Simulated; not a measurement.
# IrCl3 bilayer, AB: gap against applied field, fitted and tested on a withheld row

System: IrCl3 bilayer, AB, 12 Cl and 4 Ir in the cell. Cell as run: a = 5.988, b = 5.988, c = 25.955 Å, angles 90.0, 90.0, 120.0°, 16 atoms. From the study “IrCl3 bilayer (AB) in a perpendicular field”.

Method: plane-wave DFT, PBEsol-D3(BJ), built-in PAW; response to a field along the normal, atoms held. The program's warnings: xc potential rough in thin density. Semilocal functionals give gaps that are too small, and excitons are not included. Spin-orbit coupling is left out, which matters for the bands of elements this heavy.

The smaller of the gaps on the path and on the k-mesh, counted as 0 under 0.03 eV.

Results; the value marked ? is withheld:

| applied field (V/Å) | gap (eV) |
| --- | --- |
| -0.25 | 1.7805 |
| -0.03 | 1.9666 |
| 0 | 1.9706 |
| 0.03 | 1.9666 |
| 0.15 | ? |
| 0.25 | 1.7805 |

Choose a law, fit it, and give the withheld gap (applied field = 0.15 V/Å).

**Law.** A field shifts band edges to first order where they sit on different layers and to second order through mixing, so the gap is fitted as a parabola in the field. In symbols, E_g = c0 + c1 F + c2 F², with gap in eV.

**Fit.** Least squares on 5 rows gives c0 = 1.96975, c1 = 0 and c2 = -3.02817.

```csv
applied field (V/Å),computed,fit,computed − fit
-0.25,1.7805,1.78049,0.00001
-0.03,1.9666,1.96702,-0.00042
0,1.9706,1.96975,0.00085
0.03,1.9666,1.96702,-0.00042
0.25,1.7805,1.78049,0.00001
```

The linear term is 0 eV per V/Å and the quadratic one -3.03 eV per (V/Å)².

**Prediction.** At applied field = 0.15 V/Å the law predicts 1.90162 eV. The computed value is 1.8837 eV, 0.01792 below the prediction (0.9 % of it). The row lies between fitted rows, so this is an interpolation. The miss is 38 times the rms residual of the fit, 0.00047.

So the prediction fails: the law follows the fitted rows but not this one.

Measured cost of this study's runs, whether or not they are used above (PBEsol-D3(BJ), IrCl3, 16 atoms, k-mesh 12×12×1, cutoff 420 eV), all on 4 threads of Arm Neoverse V1, shared host:

| run | runs | wall time |
| --- | --- | --- |
| SCF, bands and DOS | 2 | 3 to 3.5 min each |
| SCF and bands | 4 | 2.7 to 2.9 min each |

[Logs are printed without paths, hosts, clocks, repeated set-up lines and the standing remarks that a program may print on its own settings, such as how far it seeks lower states.]

[Hosts, paths, dates, database ids (printed as entryN), source tags and the programs' standing remarks are cut or masked in the printed files.]

[Maps of the electrostatic potential energy from the program leave out the sawtooth potential of an applied field or a dipole correction, so their vacuum need not be flat; planar profiles and work functions include it.]
